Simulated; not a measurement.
Records of electronic-structure calculations.

```
! title: The H-CC-Cl chair monolayer between two gates
! method: plane-wave DFT, PBE-D3(BJ), built-in PAW (and 2 further levels or steps)
! program: unnamed code
! settings of one run: cutoff 420 eV, 66×66×1 k-mesh, Fermi-Dirac occupations, smearing width 0.02585 eV, 1 layers, stack H-CC-Cl chair monolayer, gates two, alike, added electrons 0, distance from the layer to a gate 4.5 Å
! cost: 13 runs, 9.8 min in all on 4 threads of Arm Neoverse V1, shared host (the runs of this entry)
! notes: The program’s warnings: xc potential rough in thin density.
! gap with uncharged gates: 0.835 eV
! gate voltage at 6×10¹³ holes per cm²: -2.71 V
! Fermi level shift at 6×10¹³ holes per cm²: -0.58 eV
! gate voltage at 11×10¹³ electrons per cm²: +3.17 V
! Fermi level shift at 11×10¹³ electrons per cm²: +0.37 eV
! total capacitance near 9×10¹³ electrons per cm²: 6.67 µF/cm²
! mean quantum capacitance near 4×10¹³ holes per cm²: 56 µF/cm²
CELL_PARAMETERS angstrom
2.74807 0.00000 0.00000
-1.37404 2.37990 0.00000
0.00000 0.00000 36.73388
ATOMIC_POSITIONS crystal
Cl 0.66667 0.33333 0.45462
C 0.66667 0.33333 0.50255
C 0.33333 0.66667 0.51531
H 0.33333 0.66667 0.54538
```

[Logs are printed without paths, hosts, clocks, repeated set-up lines and the standing remarks that a program may print on its own settings, such as how far it seeks lower states.]

[Hosts, paths, dates, database ids (printed as entryN), source tags and the programs' standing remarks are cut or masked in the printed files.]

[Maps of the electrostatic potential energy from the program leave out the sawtooth potential of an applied field or a dipole correction, so their vacuum need not be flat; planar profiles and work functions include it.]
